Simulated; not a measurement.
# What other settings do to the phonons of Be2Sn (model cell, started as antifluorite)

Aim: a phonon run on Be2Sn (model cell, started as antifluorite) at the usual settings, then tests of other inputs against it.

Main program and level: unnamed code; DFT PBEsol, scalar-relativistic, plane waves, PAW.

This is a report of a sequence of runs, with most program output left out.

The structure was built from a prototype and need not be the compound's stable phase.

### Step 1. Set-up

It takes space group Fm-3m (No. 225, cubic). Conventional cell: a = 5.761 Å, b = 5.761 Å, c = 5.761 Å, α = 90.00°, β = 90.00°, γ = 90.00°. Nearest to Sn lie 8 Be at 2.49 Å. Be has 4 Sn at 2.49 Å nearest. Farther neighbours are not listed.

### Step 2. Zone-centre response

The cell comes from relaxations at this level that are not shown. The zone centre comes first: it holds the modes that light can see, as far as symmetry allows. No field response is asked, since the mesh shows no gap.

Contents of input.yaml:

```yaml
crystal:
  lattice:
    - [0.0, 2.8806534513, 2.8806534513]
    - [2.8806534513, 0.0, 2.8806534513]
    - [2.8806534513, 2.8806534513, 0.0]
  atoms:
    - { symbol: Sn, position: [0.0, 0.0, 0.0] }
    - { symbol: Be, position: [0.25, 0.25, 0.25] }
    - { symbol: Be, position: [0.75, 0.75, 0.75] }
kpoints:
  mp_grid: { grid: [12, 12, 12] }
hamiltonian:
  xc: pbesol
scf:
  occupations: { method: methfessel_paxton, width: 0.15 }
output:
  eigenvalues: true
phonons:
  method: dfpt
```

Launch:

```sh
> dft run input.yaml --threads 4 --pin off --max-ram 7168MiB --backend cpu --events-out ev --progress --plain --runs-dir out
```

Run time: 8 s. Hardware: 4 threads of Arm Neoverse V2, shared host; peak memory 0.64 GiB.

Numbers from this step:

```yaml
volume_per_atom: 15.94 Å³
gap_on_the_k_mesh: 0 eV
sum_rule_residual_before_enforcement: 1.55e-4 eV/Å²
point_group: m-3m
highest_optical_mode_at_the_zone_centre_no_lo_to_term: 357.7 cm⁻¹
lowest_optical_zone_centre_mode: 297.4 cm⁻¹
```

Patterns of degenerate modes are one choice out of their space. The modes at Γ (shares of kinetic energy by element, %):

| mode | frequency (cm⁻¹) | symmetry | Sn % | Be % |
| --- | --- | --- | --- | --- |
| 1 | 0.0 | acoustic | 87 | 13 |
| 2 | 0.0 | acoustic | 87 | 13 |
| 3 | 0.0 | acoustic | 87 | 13 |
| 4 | 297.4 | T2g | 0 | 100 |
| 5 | 297.4 | T2g | 0 | 100 |
| 6 | 297.4 | T2g | 0 | 100 |
| 7 | 357.7 | T1u | 13 | 87 |
| 8 | 357.7 | T1u | 13 | 87 |
| 9 | 357.7 | T1u | 13 | 87 |

Displacements in mode 4 (297.4 cm⁻¹), the largest set to 1:
```
Sn1  0.00  0.00  0.00
Be2 -0.12 -1.00 -0.27
Be3  0.12  1.00  0.27
```

Displacements in mode 7 (357.7 cm⁻¹), the largest set to 1:
```
Sn1  0.00 -0.01 -0.15
Be2  0.00  0.06  1.00
Be3  0.00  0.06  1.00
```

Before it was imposed, the acoustic sum rule was missed by 1.6e-4 eV/Å². Small misses are needed for a sound result but don't prove that mesh and cutoff are converged. The lowest optical mode is real, 297 cm⁻¹.

### Step 3. The dispersion

Stability and thermal properties need the whole zone. Linear response on a 4×4×4 q mesh gives force constants as far as a supercell of that size would.

input.yaml: that of step 2 with these lines changed.

```diff
@@ -19 +19,8 @@
   method: dfpt
+  qmesh: [4, 4, 4]
+  temperatures: { t_max: 1000, t_step: 50 }
+  qpath:
+    path:
+      - [[0.0, 0.0, 0.0], [0.5, 0.0, 0.5], [0.625, 0.25, 0.625]]
+      - [[0.375, 0.375, 0.75], [0.0, 0.0, 0.0], [0.5, 0.5, 0.5], [0.5, 0.25, 0.75], [0.5, 0.0, 0.5]]
+    npoints: 10
```

Run time: 3.9 min. Hardware: 4 threads; peak memory 2.6 GiB; 15 min of CPU time.

Numbers from this step:

```
lowest frequency on the path                            : -116.1 cm⁻¹
highest frequency on the path or at a solved wavevector : 457.8 cm⁻¹
lowest mode on the q mesh (acoustic modes at Γ apart)   : -116.1 cm⁻¹
```

Frequencies (cm⁻¹) solved at each irreducible wavevector; negative means imaginary. Frequencies by wavevector, by row:

| q in reciprocal lattice units | star | mode 1 | mode 2 | mode 3 | mode 4 | mode 5 | mode 6 | mode 7 | mode 8 | mode 9 |
| --- | --- | --- | --- | --- | --- | --- | --- | --- | --- | --- |
| 0 0 0 | 1 | 0 | 0 | 0 | 297.4 | 297.4 | 297.4 | 357.7 | 357.7 | 357.7 |
| 0 0 0.25 | 8 | -32.3 | -32.3 | 108.9 | 294 | 294 | 337.2 | 361.4 | 361.4 | 417.5 |
| 0 0 -0.5 | 4 | -68.5 | -68.5 | 137.6 | 330.9 | 330.9 | 361.3 | 361.3 | 380 | 457.8 |
| 0 0.25 0.25 | 6 | -48.5 | -48.5 | 113.8 | 293.9 | 293.9 | 366.6 | 371.2 | 371.2 | 401.3 |
| 0 0.25 -0.5 | 24 | -78.8 | 81.9 | 121.6 | 327.4 | 333.1 | 361.5 | 372.4 | 388.1 | 397.5 |
| 0 0.25 -0.25 | 12 | -23 | 95.5 | 100.1 | 309.9 | 346.8 | 360.3 | 365.4 | 373.4 | 393.9 |
| 0 -0.5 -0.5 | 3 | -116.1 | -116.1 | 161.5 | 346.1 | 346.1 | 348.1 | 348.1 | 395.1 | 432.2 |
| 0.25 -0.5 -0.25 | 6 | 58.5 | 104.7 | 104.7 | 314.9 | 353.5 | 353.5 | 374.3 | 381.2 | 389.6 |

Symmetry leaves 8 wavevectors to solve. The lowest mode among them, the acoustic zeros apart, lies at q = (0, -0.5, -0.5) and is imaginary, 116.1i cm⁻¹, so the energy falls along it.

### Step 4. Test: field response on

The change under test: field response on. The response to a static field needs a gap. Against the base run the input also has no q mesh and a cap on SCF iterations.

input.yaml, the sections that differ from step 3:

```yaml
scf:
  occupations: { method: methfessel_paxton, width: 0.15 }
  max_iter: 70
phonons:
  method: dfpt
  dielectric: true
  rigid_motions: translations
# crystal, kpoints, hamiltonian, output: as in step 3
```

Wall time 3.5 s (4 threads); peak memory 0.44 GiB.

The run ended with an error after its SCF cycle had converged; no result of it is taken.

The fault put into the input: a field response asked of a metal.

### Step 5. Test: cold smearing 0.2 eV

The change under test: cold smearing 0.2 eV. Smearing changes how the states near the Fermi level or the gap screen a displacement. Against the base run the input also has a 2×2×2 q mesh.

input.yaml, the sections that differ from step 4:

```yaml
scf:
  occupations: { method: cold, width: 0.2 }
phonons:
  method: dfpt
  qmesh: [2, 2, 2]
  temperatures: { t_max: 1000, t_step: 50 }
  qpath:
    path:
      - [[0.0, 0.0, 0.0], [0.5, 0.0, 0.5], [0.625, 0.25, 0.625]]
      - [[0.375, 0.375, 0.75], [0.0, 0.0, 0.0], [0.5, 0.5, 0.5], [0.5, 0.25, 0.75], [0.5, 0.0, 0.5]]
    npoints: 10
# crystal, kpoints, hamiltonian, output: as in step 4
```

Elapsed: 39 s, on 4 threads; peak memory 1 GiB; 2.5 min of CPU time.

This step gave:

```
sum-rule residual before enforcement                    : 1.98e-5 eV/Å²
lowest frequency on the path                            : -116.2 cm⁻¹
highest frequency on the path or at a solved wavevector : 458.1 cm⁻¹
highest optical mode at the zone centre (no LO-TO term) : 357.1 cm⁻¹
lowest optical zone-centre mode                         : 297.6 cm⁻¹
lowest mode on the q mesh (acoustic modes at Γ apart)   : -116.2 cm⁻¹
```

Frequencies (cm⁻¹) solved at each irreducible wavevector; negative means imaginary. Frequencies by wavevector, by row:

| q in reciprocal lattice units | star | mode 1 | mode 2 | mode 3 | mode 4 | mode 5 | mode 6 | mode 7 | mode 8 | mode 9 |
| --- | --- | --- | --- | --- | --- | --- | --- | --- | --- | --- |
| 0 0 0 | 1 | 0 | 0 | 0 | 297.6 | 297.6 | 297.6 | 357.1 | 357.1 | 357.1 |
| 0 0 -0.5 | 4 | -68.9 | -68.9 | 137.7 | 331 | 331 | 361.7 | 361.7 | 380.2 | 458.1 |
| 0 -0.5 -0.5 | 3 | -116.2 | -116.2 | 161.6 | 346.1 | 346.1 | 348 | 348 | 395.2 | 433.3 |

Patterns of degenerate modes are one choice out of their space. Modes at Γ, with each element's share of the kinetic energy:

| mode | frequency (cm⁻¹) | symmetry | Sn % | Be % |
| --- | --- | --- | --- | --- |
| 1 | 0.0 | acoustic | 87 | 13 |
| 2 | 0.0 | acoustic | 87 | 13 |
| 3 | 0.0 | acoustic | 87 | 13 |
| 4 | 297.6 | T2g | 0 | 100 |
| 5 | 297.6 | T2g | 0 | 100 |
| 6 | 297.6 | T2g | 0 | 100 |
| 7 | 357.1 | T1u | 13 | 87 |
| 8 | 357.1 | T1u | 13 | 87 |
| 9 | 357.1 | T1u | 13 | 87 |

With cold smearing 0.2 eV the modes at Γ move by up to 0.5 cm⁻¹.

### Step 6. Test: Fermi-Dirac smearing 0.025 eV

The change under test: Fermi-Dirac smearing 0.025 eV. Smearing changes how the states near the Fermi level or the gap screen a displacement. Against the base run the input also has a 2×2×2 q mesh.

input.yaml: that of step 5 with these lines changed.

```diff
@@ -14,3 +14,3 @@
 scf:
-  occupations: { method: cold, width: 0.2 }
+  occupations: { method: fermi_dirac, width: 0.025 }
 output:
```

Elapsed: 36 s, on 4 threads; peak memory 1 GiB; 2.3 min of CPU time.

This step gave:

```
sum-rule residual before enforcement                    : 1.90e-4 eV/Å²
lowest frequency on the path                            : -115.4 cm⁻¹
highest frequency on the path or at a solved wavevector : 457.8 cm⁻¹
highest optical mode at the zone centre (no LO-TO term) : 357.7 cm⁻¹
lowest optical zone-centre mode                         : 306.9 cm⁻¹
lowest mode on the q mesh (acoustic modes at Γ apart)   : -115.3 cm⁻¹
```

Frequencies (cm⁻¹) solved at each irreducible wavevector; negative means imaginary. Frequencies by wavevector, by row:

| q in reciprocal lattice units | star | mode 1 | mode 2 | mode 3 | mode 4 | mode 5 | mode 6 | mode 7 | mode 8 | mode 9 |
| --- | --- | --- | --- | --- | --- | --- | --- | --- | --- | --- |
| 0 0 0 | 1 | 0 | 0 | 0 | 306.9 | 306.9 | 306.9 | 357.7 | 357.7 | 357.7 |
| 0 0 -0.5 | 4 | -68.5 | -68.5 | 137.6 | 331 | 331 | 361.2 | 361.2 | 380 | 457.8 |
| 0 -0.5 -0.5 | 3 | -115.3 | -115.3 | 161.6 | 346.5 | 346.5 | 348.2 | 348.2 | 395.1 | 433.5 |

Patterns of degenerate modes are one choice out of their space. Modes at Γ, with each element's share of the kinetic energy:

| mode | frequency (cm⁻¹) | symmetry | Sn % | Be % |
| --- | --- | --- | --- | --- |
| 1 | 0.0 | acoustic | 87 | 13 |
| 2 | 0.0 | acoustic | 87 | 13 |
| 3 | 0.0 | acoustic | 87 | 13 |
| 4 | 306.9 | T2g | 0 | 100 |
| 5 | 306.9 | T2g | 0 | 100 |
| 6 | 306.9 | T2g | 0 | 100 |
| 7 | 357.7 | T1u | 13 | 87 |
| 8 | 357.7 | T1u | 13 | 87 |
| 9 | 357.7 | T1u | 13 | 87 |

Displacements in mode 4 (306.9 cm⁻¹), the largest set to 1:
```
Sn1  0.00  0.00  0.00
Be2  0.03 -0.08 -1.00
Be3 -0.03  0.08  1.00
```

Displacements in mode 7 (357.7 cm⁻¹), the largest set to 1:
```
Sn1  0.07 -0.15 -0.15
Be2 -0.49  0.99  1.00
Be3 -0.49  0.99  1.00
```

With Fermi-Dirac smearing 0.025 eV the modes at Γ move by up to 9.5 cm⁻¹.

### Step 7. Outcome

| Quantity | Value |
| --- | --- |
| highest optical mode at the zone centre (no LO-TO term), base | 358 cm⁻¹ |
| lowest optical zone-centre mode, base | 297 cm⁻¹ |
| highest optical mode at the zone centre (no LO-TO term), cold smearing 0.2 eV | 357 cm⁻¹ |
| lowest optical zone-centre mode, cold smearing 0.2 eV | 298 cm⁻¹ |
| highest optical mode at the zone centre (no LO-TO term), Fermi-Dirac smearing 0.025 eV | 358 cm⁻¹ |
| lowest optical zone-centre mode, Fermi-Dirac smearing 0.025 eV | 307 cm⁻¹ |

What this shows: Of the tests that ran, the largest move (9.5 cm⁻¹) comes with Fermi-Dirac smearing 0.025 eV. With field response on the run ended with an error: a field response asked of a metal. With cold smearing 0.2 eV the modes at Γ move by up to 0.5 cm⁻¹. With Fermi-Dirac smearing 0.025 eV the modes at Γ move by up to 9.5 cm⁻¹. The base run itself has imaginary modes: it ran to its end, but the structure is not a minimum. With no gap, or one that is small against the smearing, the frequencies hang on the k mesh and the smearing, most of all near Kohn anomalies. Spin-orbit coupling is left out, which can matter for the heavy elements here. A phonon run warned that its eigensolver left some bands unconverged in a pass. The starting cell was built on a prototype and not taken from a measurement, so the phase need not exist. These are harmonic frequencies at zero temperature: anharmonic shifts, linewidths and thermal expansion are left out.

[Logs are printed without paths, hosts, clocks, repeated set-up lines and the standing remarks that a program may print on its own settings, such as how far it seeks lower states.]

[Hosts, paths, dates, database ids (printed as entryN), source tags and the programs' standing remarks are cut or masked in the printed files.]
